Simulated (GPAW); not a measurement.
Consider rock-salt (TiC)1-x(ZrC)x, x = 0.75.

```xyz
16
Lattice="0.0000 4.6070 4.6070 4.6070 0.0000 4.6070 4.6070 4.6070 0.0000" Properties=species:S:1:pos:R:3 pbc="T T T"
Zr    4.6068    0.0011    4.6065
C     2.3036    4.6080    4.6052
Zr    6.9120    6.9123    9.2125
C     4.6076    6.9116    4.6113
Zr    2.3035    0.0022    2.3025
C     4.6081    4.5995    6.9088
Ti    4.6073    6.9137    6.9072
C     6.9106    6.9096    6.9092
Ti    4.6029    2.3070    6.9042
C     2.3103    2.3040    2.3029
Zr    6.9101    4.6076    6.9102
C     4.6069    4.6068    2.3018
Zr    2.3038    2.3047    4.6041
C     4.6057    2.3040    4.6100
Zr    4.6080    4.6087    4.6059
C     6.9110    4.6085    4.6050
```

Absorber: atom 4, with 1 Ti at 2.30 Å, 4 Zr at 2.30 Å and 1 Ti at 2.31 Å (octahedral). Method: GPAW, PBE, excited-electron core hole (neutral cell), 16-atom cell with 6.5 Å between holes, 6×6×6 k points, dipole transitions, Gaussian full width 0.9 eV up to 4 eV, rising linearly to 3.5 eV at 25 eV.

Predict the near-edge structure at the C K edge.

Main maxima up to 24 eV above the zero (height): 1.6 eV (1.21), 3.6 eV (2.14), 9.3 eV (1.71) and 13.2 eV (1.24). A K edge sees empty p states; the first features are C p mixed into the empty d states of the Ti and Zr neighbours, and the broad ones above probably into the cations' higher empty bands. The total-energy difference is 287.98 eV. One term is added: -6.71 eV, since the hole is spin-paired here and a spin-polarised one costs that much less in the free atom (computed apart). The photon energy is then 281.27 eV. The functional leaves an error of a few eV in such absolute values.

The C K spectrum (energy from the lowest empty level; intensity scaled to a mean of 1 over the first 20 eV):

```
E (eV)  isotropic  ε ∥ x  ε ∥ z
 -2.00       0.00   0.00   0.00
 -1.25       0.00   0.00   0.00
 -0.50       0.09   0.10   0.07
  0.25       0.66   0.73   0.52
  1.00       1.03   1.25   0.60
  1.75       1.18   1.54   0.45
  2.50       1.03   1.01   1.09
  3.25       1.92   0.79   4.18
  4.00       1.80   0.91   3.60
  4.75       1.38   1.32   1.51
  5.50       0.89   0.76   1.15
  6.25       0.53   0.60   0.39
  7.00       0.63   0.89   0.11
  7.75       0.99   1.33   0.32
  8.50       1.44   1.75   0.81
  9.25       1.70   1.96   1.19
 10.00       1.57   1.77   1.17
 10.75       1.33   1.39   1.20
 11.50       1.21   1.09   1.47
 12.25       1.21   1.02   1.60
 13.00       1.24   1.16   1.41
 13.75       1.20   1.24   1.13
 14.50       0.96   1.02   0.85
 15.25       0.63   0.64   0.62
 16.00       0.44   0.41   0.51
 16.75       0.39   0.35   0.47
 17.50       0.37   0.35   0.43
 18.25       0.34   0.33   0.38
 19.00       0.31   0.30   0.34
 19.75       0.30   0.29   0.32
 20.50       0.30   0.29   0.32
 21.25       0.32   0.31   0.33
 22.00       0.36   0.35   0.38
 22.75       0.43   0.41   0.47
 23.50       0.53   0.51   0.58
 24.25       0.66   0.63   0.71
 25.00       0.79   0.76   0.86
 25.75       0.95   0.91   1.01
 26.50       1.10   1.08   1.12
 27.25       1.20   1.22   1.16
 28.00       1.23   1.29   1.12
 28.75       1.17   1.24   1.04
 29.50       1.05   1.10   0.94
```

Lifetime broadening is put in by hand, and intensities beyond about 20 eV depend on it and on the partial waves; weight that the partial waves miss at high energy is lost.

Wall times of the underlying runs (GPAW, PBE, Zr3TiC4, 16 atoms, k-mesh 4×4×4, cutoff 500 eV), all on 4 MPI ranks of AMD EPYC 9B45 (Zen 5), shared host:

| run | spectrum's k-mesh | empty bands | core hole | wall time |
| --- | --- | --- | --- | --- |
| SCF | – | – | – | 80 s |
| core-level spectrum | 6×6×6 | 142 | XCH | 6.6 min |

[Banner, clock and machine lines of the logs are left out without a mark of their own.]

[Logs are printed without paths, hosts, clocks, repeated set-up lines and the standing remarks that a program may print on its own settings, such as how far it seeks lower states.]

[Hosts, paths, dates, database ids (printed as entryN), source tags and the programs' standing remarks are cut or masked in the printed files.]

[Lists of maxima count a maximum above −3 eV only where it reaches 4 % of the highest in the window and stands out from its surroundings by 2 % of it (1.5 % where it reaches 55 %); shoulders and weaker maxima are passed over, and of the rest the first, up to two pre-edge ones and the few strongest are named.]
